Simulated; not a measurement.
**5-layer 1T-PtTe2 (AA) in a perpendicular field**

Wanted: the out-of-plane response of the 5-layer 1T-PtTe2 (AA). A positive field points along +c.

Program: an electronic-structure code. Level of theory: plane-wave DFT, PBE-D3(BJ), built-in PAW. Results are calculated unless marked as measured.

## 1. Set-up

The cell holds 15 atoms: 10 Te and 5 Pt. Its edges and angles: a = 4.020 Å, b = 4.020 Å, c = 81.842 Å, α = 90.0°, β = 90.0°, γ = 120.0°. Regions: layer 1: 1T-PtTe2, 3 atoms (2 Te and 1 Pt); layer 2: 1T-PtTe2, 3 atoms (2 Te and 1 Pt); layer 3: 1T-PtTe2, 3 atoms (2 Te and 1 Pt); layer 4: 1T-PtTe2, 3 atoms (2 Te and 1 Pt); layer 5: 1T-PtTe2, 3 atoms (2 Te and 1 Pt). Vacuum lies along c.

## 2. Relaxation

The starting cell is a guess, so the in-plane lattice and the atoms are relaxed first, with the slab cut off from its images along the normal.

The input, input.yaml:

```yaml
crystal:
  lattice:
    - [4.02, 0.0, 0.0]
    - [-2.01, 3.4814221232, 0.0]
    - [0.0, 0.0, 81.8416338808]
  atoms:
    - { symbol: Te, position: [0.6666666667, 0.3333333333, 0.344567901] }
    - { symbol: Pt, position: [0.0, 0.0, 0.3595256105] }
    - { symbol: Te, position: [0.3333333333, 0.6666666667, 0.3744833201] }
    - { symbol: Te, position: [0.6666666667, 0.3333333333, 0.4148050957] }
    - { symbol: Pt, position: [0.0, 0.0, 0.4297628053] }
    - { symbol: Te, position: [0.3333333333, 0.6666666667, 0.4447205148] }
    - { symbol: Te, position: [0.6666666667, 0.3333333333, 0.4850422905] }
    - { symbol: Pt, position: [0.0, 0.0, 0.5] }
    - { symbol: Te, position: [0.3333333333, 0.6666666667, 0.5149577095] }
    - { symbol: Te, position: [0.6666666667, 0.3333333333, 0.5552794852] }
    - { symbol: Pt, position: [0.0, 0.0, 0.5702371947] }
    - { symbol: Te, position: [0.3333333333, 0.6666666667, 0.5851949043] }
    - { symbol: Te, position: [0.6666666667, 0.3333333333, 0.6255166799] }
    - { symbol: Pt, position: [0.0, 0.0, 0.6404743895] }
    - { symbol: Te, position: [0.3333333333, 0.6666666667, 0.655432099] }
  periodic: [true, true, false]
kpoints:
  mp_grid: { grid: [12, 12, 1] }
hamiltonian:
  xc: pbe
  dispersion: d3bj
scf:
  occupations: { method: fermi_dirac, width: 0.05 }
  convergence: { dr2_threshold: 1.0e-09 }
relax:
  f_tol: 0.004
  max_steps: 90
  cell: {}
output:
  write_potential: true
  write_density: true
  volumetric_format: npy
```

Launch:

```console
> dft run input.yaml --threads 4 --pin off --max-ram 16384MiB --backend cpu --events-out ev --progress --plain --runs-dir out
```

Numbers of over 12 decimals in the logs are rounded to 6 here.

The log of the run:

```text
Warning: relax.cell: scf.convergence.dr2_threshold = 1e-9 eV is looser than the 1.19416349055e-10 eV advised for a relaxation that steers and ends on the stress (1e-10 eV for each atom of the cell: 15, times the square of relax.cell.stress_2d_tol = 0.05 N/m over 35.4 Å (the atoms' height at the walk's start and 5 Å past either face), 1.411e-2 GPa, over a crystal's default 0.05). What an SCF threshold leaves in a stress goes as its square root, and in the free energy as the threshold itself, and one threshold admits the most on a small cell: [figures from the program's tests cut] Set scf.convergence.dr2_threshold to 1.19416349055e-10 eV or tighter. [rest of the remark cut]
Engine: dft, aarch64-unknown-linux-gnu
Pseudopotentials: kind: paw
Pseudopotential: Te, paw, valence charge 16, recommended cutoff 420 eV (normal), Te.paw
Pseudopotential: Pt, paw, valence charge 18, recommended cutoff 420 eV (normal), Pt.paw
Functional definition: PBE
  parameter kappa = 0.804
  parameter beta = 0.066725
  exchange = pbe_x(kappa = kappa, mu = beta*pi^2/3)
  correlation = pbe_c(beta = beta)
Crystal: 15 atoms, lattice volume = 1145.400 Å³
Basis set: ecut = 420 eV, 22485 PW (Γ), exchange–correlation on 54×54×1152 points (8 copies of the dense FFT grid, shifted against one another)
Bands: 150, of which v1, the nominal top of the filled ones, is band 125 counted from 1 (124 counted from 0)
Symmetry: 12 space group operations
Space group: P-3m1 (ITA 164), of the structure as read, at distance tolerance 1.0e-4 Å
k-points: 19 of 144
Non-local potential: Te, projectors of the file, l = 0: 2, l = 1: 2, l = 2: 2, l = 3: 2
Non-local potential: Pt, projectors of the file, l = 0: 3, l = 1: 2, l = 2: 2, l = 3: 1
PAW form: soft (Blöchl's): semilocal exchange-correlation on the pseudo side does not see the compensation charge
PAW one-centre angular grid: Te, 590 points (default); XC on 64 Gauss nodes
PAW one-centre angular grid: Pt, 590 points (default); XC on 64 Gauss nodes
Initial density: superposition of atomic densities (neutral atoms: chi_scale 0, normalization atom), corrected by the library's trained network
Initial wavefunctions: pseudopotential atomic-orbital guess
Functional: x = pbe(κ = 0.804, μ = 0.219515), c = pbe(β = 0.066725)
SCF iter   1: F=—  HF=-132425.671634 eV  |F-HF|=—  |Δ(HF+E_count)|=         —  Δρ=1.45e-3  dr2=1.29e-1  ethr=1.77e-3  ⟨swp⟩=13.6  Hψ=18087  notcnv=0  defer=117
preconditioner: auto → LDOS  [metal: Δε(μ)=0.099 eV  Ē_g=9.035 eV  σ=0.050 eV  W_gap=0.45  n_scr=228 (ndim 8)  ℏωp=11.5 eV  f_vac=0.647  D(μ)=3.96/eV (n_scr^D=20)  β→1.0]
SCF iter   2: F=—  HF=-132425.669560 eV  |F-HF|=—  |Δ(HF+E_count)|=   2.07e-3  Δρ=1.42e-3  dr2=5.84e-2  ethr=5.14e-5  ⟨swp⟩=4.0  Hψ=7019  notcnv=0  defer=207
SCF iter   3: F=—  HF=-132425.655454 eV  |F-HF|=—  |Δ(HF+E_count)|=   1.41e-2  Δρ=2.34e-4  dr2=4.03e-3  ethr=2.33e-5  ⟨swp⟩=2.8  Hψ=5352  notcnv=0  defer=207
SCF iter   4: F=—  HF=-132425.655155 eV  |F-HF|=—  |Δ(HF+E_count)|=   3.00e-4  Δρ=7.17e-5  dr2=3.26e-4  ethr=1.61e-6  ⟨swp⟩=3.4  Hψ=5230  notcnv=0  defer=207
SCF iter   5: F=—  HF=-132425.655152 eV  |F-HF|=—  |Δ(HF+E_count)|=   2.94e-6  Δρ=3.35e-5  dr2=7.18e-5  ethr=1.30e-7  ⟨swp⟩=3.5  Hψ=5989  notcnv=0  defer=207
SCF iter   6: F=—  HF=-132425.655158 eV  |F-HF|=—  |Δ(HF+E_count)|=   6.70e-6  Δρ=1.18e-5  dr2=2.59e-6  ethr=2.87e-8  ⟨swp⟩=2.7  Hψ=4187  notcnv=0  defer=207
SCF iter   7: F=—  HF=-132425.655819 eV  |F-HF|=—  |Δ(HF+E_count)|=   6.60e-4  Δρ=4.89e-6  dr2=5.40e-7  ethr=1.04e-9  ⟨swp⟩=3.2  Hψ=5830  notcnv=0  defer=207
SCF iter   8: F=—  HF=-132425.655820 eV  |F-HF|=—  |Δ(HF+E_count)|=   7.05e-7  Δρ=1.49e-6  dr2=3.74e-8  ethr=2.16e-10  ⟨swp⟩=3.5  Hψ=5321  notcnv=0  defer=207
SCF iter   9: F=—  HF=-132425.655820 eV  |F-HF|=—  |Δ(HF+E_count)|=   5.61e-8  Δρ=5.20e-7  dr2=5.80e-9  ethr=1.50e-11  ⟨swp⟩=3.5  Hψ=5476  notcnv=0  defer=207
SCF iter  10: F=—  HF=-132425.655820 eV  |F-HF|=—  |Δ(HF+E_count)|=   6.61e-9  Δρ=2.08e-7  dr2=1.02e-9  ethr=1.00e-12  ⟨swp⟩=11.7  Hψ=20086  notcnv=0
SCF iter  11: F=-132425.655820 eV  HF=-132425.655820 eV  |F-HF|=3.73e-9  |Δ(HF+E_count)|=   3.81e-9  Δρ=9.10e-8  dr2=1.81e-10  ethr=1.00e-12  ⟨swp⟩=10.1  Hψ=16788  notcnv=0
SCF 1 converged in 11 iterations: F = -132425.655820 eV  dr2 = 1.81e-10
  greatest PAW one-centre occupation: 1.000 electrons in one spin orbital (limit 2), on the Pt atom at site 13 (counted from 0), in its partial waves of l = 0
relax step   1: F+E_penalty+E_count = -132425.65581968 eV  Δ(F+E_penalty+E_count) = +0.000e0 eV  max|allowed force component| = 2.092e0 eV/Å  Δτ_max = 0.0000 Å  P = +21.163 N/m  Ω = 1145.400 Å³  fix = [c, alpha, beta]  reactions: c +0.000 N/m  (11 SCF iters, accepted)
Crystal: 15 atoms, lattice volume = 1166.788 Å³
Basis set: ecut = 420 eV, 22797 PW (Γ), exchange–correlation on 54×54×1152 points (8 copies of the dense FFT grid, shifted against one another)
Initial density: handed on by an earlier stage of this run
Initial wavefunctions: those handed on with the density
iter 1 solved again at ethr=1.80e-4 eV; its pass at ethr=3.10e-3 eV (dr2=4.49e-1 eV) is discarded
SCF iter   1: F=—  HF=-132427.267185 eV  |F-HF|=—  |Δ(HF+E_count)|=         —  Δρ=6.08e-3  dr2=4.55e-1  ethr=1.80e-4  ⟨swp⟩=6.2  Hψ=18344  notcnv=0  defer=5
preconditioner: auto → LDOS  [metal: Δε(μ)=0.009 eV  Ē_g=8.421 eV  σ=0.050 eV  W_gap=0.04  n_scr=228 (ndim 8)  ℏωp=11.4 eV  f_vac=0.642  D(μ)=6.48/eV (n_scr^D=26)  β→1.0]
SCF iter   2: F=—  HF=-132427.259975 eV  |F-HF|=—  |Δ(HF+E_count)|=   7.21e-3  Δρ=3.07e-3  dr2=2.55e-1  ethr=1.80e-4  ⟨swp⟩=5.1  Hψ=8265  notcnv=0  defer=99
SCF iter   3: F=—  HF=-132427.212028 eV  |F-HF|=—  |Δ(HF+E_count)|=   4.79e-2  Δρ=8.86e-4  dr2=2.28e-2  ethr=1.02e-4  ⟨swp⟩=3.9  Hψ=6038  notcnv=0  defer=179
SCF iter   4: F=—  HF=-132427.207701 eV  |F-HF|=—  |Δ(HF+E_count)|=   4.33e-3  Δρ=1.91e-4  dr2=1.32e-3  ethr=9.12e-6  ⟨swp⟩=2.8  Hψ=5333  notcnv=0  defer=186
SCF iter   5: F=—  HF=-132427.207779 eV  |F-HF|=—  |Δ(HF+E_count)|=   7.84e-5  Δρ=5.67e-5  dr2=2.52e-4  ethr=5.28e-7  ⟨swp⟩=3.3  Hψ=5310  notcnv=0  defer=186
SCF iter   6: F=—  HF=-132427.207779 eV  |F-HF|=—  |Δ(HF+E_count)|=   8.07e-8  Δρ=2.57e-5  dr2=3.84e-5  ethr=1.01e-7  ⟨swp⟩=2.9  Hψ=4279  notcnv=0  defer=186
SCF iter   7: F=—  HF=-132427.207847 eV  |F-HF|=—  |Δ(HF+E_count)|=   6.79e-5  Δρ=9.08e-6  dr2=4.96e-6  ethr=1.54e-8  ⟨swp⟩=2.9  Hψ=4317  notcnv=0  defer=186
SCF iter   8: F=—  HF=-132427.208451 eV  |F-HF|=—  |Δ(HF+E_count)|=   6.04e-4  Δρ=3.11e-6  dr2=4.73e-7  ethr=1.98e-9  ⟨swp⟩=2.3  Hψ=3993  notcnv=0  defer=191
[...]
Initial wavefunctions: pseudopotential atomic-orbital guess (no wavefunctions were taken with the density)
iter 1 solved again at ethr=1.85e-7 eV; its pass at ethr=3.10e-3 eV (dr2=4.63e-4 eV) is discarded
SCF iter   1: F=—  HF=-132427.922631 eV  |F-HF|=—  |Δ(HF+E_count)|=         —  Δρ=5.61e-5  dr2=9.96e-7  ethr=1.85e-7  ⟨swp⟩=7.8  Hψ=29700  notcnv=0  defer=4
preconditioner: auto → LDOS  [metal: Δε(μ)=0.058 eV  Ē_g=8.718 eV  σ=0.050 eV  W_gap=0.28  n_scr=228 (ndim 8)  ℏωp=11.5 eV  f_vac=0.673  D(μ)=5.76/eV (n_scr^D=24)  β→1.0]
SCF iter   2: F=—  HF=-132427.926728 eV  |F-HF|=—  |Δ(HF+E_count)|=   4.10e-3  Δρ=2.39e-6  dr2=2.41e-7  ethr=3.98e-10  ⟨swp⟩=5.5  Hψ=11408  notcnv=0  defer=21
SCF iter   3: F=—  HF=-132427.926720 eV  |F-HF|=—  |Δ(HF+E_count)|=   8.61e-6  Δρ=1.06e-6  dr2=2.55e-8  ethr=9.64e-11  ⟨swp⟩=4.0  Hψ=7085  notcnv=0  defer=23
SCF iter   4: F=—  HF=-132427.926728 eV  |F-HF|=—  |Δ(HF+E_count)|=   7.90e-6  Δρ=4.36e-7  dr2=8.94e-9  ethr=1.02e-11  ⟨swp⟩=3.2  Hψ=5351  notcnv=0  defer=24
iter 5 met the thresholds in force, and the SCF goes on: an eigenvalue changes by 5.04 meV, over its tolerance of 1.06 meV (output.eigenvalues, Limitations)
SCF iter   5: F=-132427.926728 eV  HF=-132427.926728 eV  |F-HF|=1.55e-7  |Δ(HF+E_count)|=   2.92e-8  Δρ=2.04e-7  dr2=4.79e-10  ethr=1.00e-12  ⟨swp⟩=26.4  Hψ=28454  notcnv=0
iter 6 met the thresholds in force, and the SCF goes on: an eigenvalue changes by 2.37 meV, over its tolerance of 1.04 meV (output.eigenvalues, Limitations)
SCF iter   6: F=-132427.926728 eV  HF=-132427.926728 eV  |F-HF|=2.61e-8  |Δ(HF+E_count)|=   1.30e-7  Δρ=6.31e-8  dr2=5.02e-11  ethr=1.00e-12  ⟨swp⟩=10.9  Hψ=16904  notcnv=0
Mixer restart at iter 6: flushing history
SCF iter   7: F=-132427.926728 eV  HF=-132427.926728 eV  |F-HF|=2.19e-8  |Δ(HF+E_count)|=   2.73e-8  Δρ=2.01e-7  dr2=2.28e-8  ethr=1.00e-12  ⟨swp⟩=1.6  Hψ=2863  notcnv=0  κ⁻¹=1.0e0(r=1)
SCF iter   8: F=-132427.926728 eV  HF=-132427.926728 eV  |F-HF|=1.17e-8  |Δ(HF+E_count)|=   1.16e-9  Δρ=7.29e-8  dr2=4.42e-10  ethr=1.00e-12  ⟨swp⟩=10.1  Hψ=16194  notcnv=0
SCF 13 converged in 8 iterations: F = -132427.926728 eV  dr2 = 4.42e-10
relax step  13: F+E_penalty+E_count = -132427.92672774 eV  Δ(F+E_penalty+E_count) = -8.186e-4 eV  max|allowed force component| = 1.412e-3 eV/Å  Δτ_max = 0.0000 Å  P = -0.016 N/m  Ω = 1155.303 Å³  fix = [c, alpha, beta]  reactions: c -0.000 N/m  stress off target by 1.57e-2 N/m on what of the cell is left free  SCF on the basis re-selected at this cell (its energy is not comparable with the rows above)  (8 SCF iters)
basis re-selected at this cell: Δ(F+E_penalty+E_count) = -8.186e-4 eV, ΔP = -0.006 N/m vs the last step (what re-selecting the basis moved, of the pressure what is left beyond the Pulay correction that the steps carried, after the strain that the cell walked since its last selection, with what the two solves' SCF thresholds leave and, on support functions, any second-order correction that the steps lacked; it is no m [...]
WARN: The output density's exchange-correlation potential varies sharply where the density is thin. Do not read a vacuum level from v_tot or v_xc, or from such a field of the output density. On a cell that repeats whose density bears no net charge and no dipole along the vacuum's axis use v_es (v_loc + v_h of the components); under efield.dipole_correction with no amplitude use v_es + v_field, which holds any externa [...]
SCF converged after 8 iterations
an eigenvalue changed by more than its tolerance at an iteration that met the thresholds in force, so the SCF went on 2 times, its first undamped step at iteration 6: the last check found none over its tolerance
Free energy (F): -132427.926728 eV
Harris-Foulkes:  -132427.926728 eV  (|F-HF|=1.17e-8)
Internal energy: -132427.879696 eV  (E = F + TS)
E sigma→0 (E₀):  -132427.903212 eV
Entropy (-TS):   -0.047032 eV (-3.135 meV/atom)
Fermi energy:    -4.382930 eV
--- Per-component energies (eV) ---
  E_band       = -8020.271600
  E_kinetic    = 5005.739404
  E_local      = -4825954.032556  (includes V_loc(G=0)·N_el)
  E_nonlocal   = -2107.162684
  E_hartree    = 2411423.800638
  E_xc         = -2558.426121
  E_vxc        = -2564.719090  (∫ρ·V_xc dr)
  E_paw        = -93896.523206  (= ΣΔE_a)
  E_vpaw       = -5247.725290  (= ΣTr[D̂ρ^β])
  E_aug_tail   = -0.000753  (compensation charges beyond the density's cutoff)
  E_ewald      = 2375666.489492
  E_disp       = -7.763910  (pairwise vdW)
  E_smearing   = -0.047032  (= −TS)
  E_closure    = 0.000000  (closes the sum)
  Σ components = -132427.926728   (vs F -132427.926728, Δ=0.00e0)
--- Forces (eV/Å), atoms counted from 1 ---
  atom   1  Te     0.00000000    -0.00000000    -0.00020628
  atom   2  Pt     0.00000000    -0.00000000    -0.00026410
  atom   3  Te    -0.00000000    -0.00000000     0.00141173
  atom   4  Te     0.00000000     0.00000000    -0.00103092
  atom   5  Pt     0.00000000    -0.00000000    -0.00042841
  atom   6  Te     0.00000000    -0.00000000     0.00081199
  atom   7  Te     0.00000000     0.00000000    -0.00063271
  atom   8  Pt    -0.00000000     0.00000000     0.00000000
  atom   9  Te     0.00000000    -0.00000000     0.00063271
  atom  10  Te     0.00000000     0.00000000    -0.00081199
  atom  11  Pt    -0.00000000     0.00000000     0.00042841
  atom  12  Te     0.00000000    -0.00000000     0.00103092
  atom  13  Te     0.00000000     0.00000000    -0.00141173
  atom  14  Pt    -0.00000000     0.00000000     0.00026410
  atom  15  Te    -0.00000000     0.00000000     0.00020628
  max |Σ_I F_I| component: 8.67e-19 eV/Å
--- 2D stress c σ (N/m, compression-positive) ---
       -0.015723      -0.000000      -0.000000
       -0.000000      -0.015723      -0.000000
       -0.000000      -0.000000      -0.000000
  P = ½ c Tr σ = -0.0157 N/m
--- Band table (eV; the first three rows and the last of 19) ---
  k-point 0: bands = [... 121 lower, -4.8437, -4.4741, -3.7168, -3.4329, -3.4329, -3.1002, -3.1002, -3.0646, ... 21 higher]
  k-point 1: bands = [... 121 lower, -4.5291, -4.2422, -4.0514, -3.7432, -3.5806, -3.3325, -3.2045, -3.1156, ... 21 higher]
  k-point 2: bands = [... 121 lower, -5.0107, -4.8867, -4.4710, -4.0572, -3.8156, -3.6469, -3.4827, -3.3859, ... 21 higher]
  k-point 18: bands = [... 121 lower, -6.4174, -6.4174, -6.1619, -6.1619, -4.4824, -4.4824, -4.0020, -4.0020, ... 21 higher]
  the weakly bound empty levels are not read free of the cell's end (no_gap_told)
--- Relaxed structure (12 steps of the walk, 12 accepted, 1 SCFs on fresh bases) ---
  F+E_penalty+E_count = -132427.92672774 eV   max|allowed force component| = 1.412e-3 eV/Å   (the final SCF, on the basis selected at the relaxed cell)
  cell:  # Å, volume = 1155.3032 Å³
    - [4.037342, 0, 0]
    - [-2.018671, 3.496441, 0]
    - [0, 0, 81.8416338808]
  atoms:
    - { symbol: Te, position: [0.666667, 0.333333, 0.358013] }
    - { symbol: Pt, position: [-2.3333688852943445e-17, 0, 0.375011] }
    - { symbol: Te, position: [0.333333, 0.666667, 0.391500] }
    - { symbol: Te, position: [0.666667, 0.333333, 0.420846] }
    - { symbol: Pt, position: [-1.1627620285299662e-17, 0, 0.437479] }
    - { symbol: Te, position: [0.333333, 0.666667, 0.454245] }
    - { symbol: Te, position: [0.666667, 0.333333, 0.483249] }
    - { symbol: Pt, position: [0, 0, 0.5] }
    - { symbol: Te, position: [0.333333, 0.666667, 0.516751] }
    - { symbol: Te, position: [0.666667, 0.333333, 0.545755] }
    - { symbol: Pt, position: [1.1627620285299662e-17, 0, 0.562521] }
    - { symbol: Te, position: [0.333333, 0.666667, 0.579154] }
    - { symbol: Te, position: [0.666667, 0.333333, 0.608500] }
    - { symbol: Pt, position: [2.333368885294344e-17, 0, 0.624989] }
    - { symbol: Te, position: [0.333333, 0.666667, 0.641987] }
```

It took 15 min on 4 threads of Arm Neoverse V2, shared host; peak memory 4.8 GiB.

Step by step:

```tsv
step	energy less that of the first step (eV)	largest force component (eV/Å)	volume (Å³)
1	0.0000	2.0921	1145.40
2	-1.5526	0.4593	1166.79
3	-1.8534	0.1791	1130.42
4	-1.9561	0.1195	1127.63
5	-2.0647	0.1181	1132.77
6	-2.1528	0.0883	1138.02
7	-2.2245	0.1004	1143.05
8	-2.2578	0.1060	1150.23
9	-2.2653	0.0674	1157.30
10	-2.2697	0.0282	1155.67
11	-2.2701	0.0087	1155.02
12	-2.2701	0.0014	1155.30
13*	-2.2709	0.0014	1155.30
```

Relaxation steps marked * repeat the geometry before them on a plane-wave basis chosen anew for their cell, so energy and pressure can jump there.

Forces are held to the 12 operations that the run works with; a distortion that breaks them can't arise in this run.

```tsv
cell as run	before	after	change
a (Å)	4.020	4.037	+0.4 %
b (Å)	4.020	4.037	+0.4 %
```

The atoms that moved most (Å, along periodic axes as changes of fractional coordinates times the final cell, across vacuum about the mean position):

```tsv
atom	dx	dy	dz	length
Te3	0.000	0.000	1.393	1.393
Te13	0.000	0.000	-1.393	1.393
Pt14	0.000	0.000	-1.267	1.267
Pt2	0.000	0.000	1.267	1.267
Te1	0.000	0.000	1.100	1.100
Te15	0.000	0.000	-1.100	1.100
Te10	0.000	0.000	-0.780	0.780
Te6	0.000	0.000	0.780	0.780
```

This step gave:

| Quantity | Value |
| --- | --- |
| energy at zero smearing | -132427.9032 eV |

The lattice constant a goes from 4.020 to 4.037 Å.

(Part 1 of 2 ends here.)

[Logs are printed without paths, hosts, clocks, repeated set-up lines and the standing remarks that a program may print on its own settings, such as how far it seeks lower states.]

[Hosts, paths, dates, database ids (printed as entryN), source tags and the programs' standing remarks are cut or masked in the printed files.]

[Maps of the electrostatic potential energy from the program leave out the sawtooth potential of an applied field or a dipole correction, so their vacuum need not be flat; planar profiles and work functions include it.]
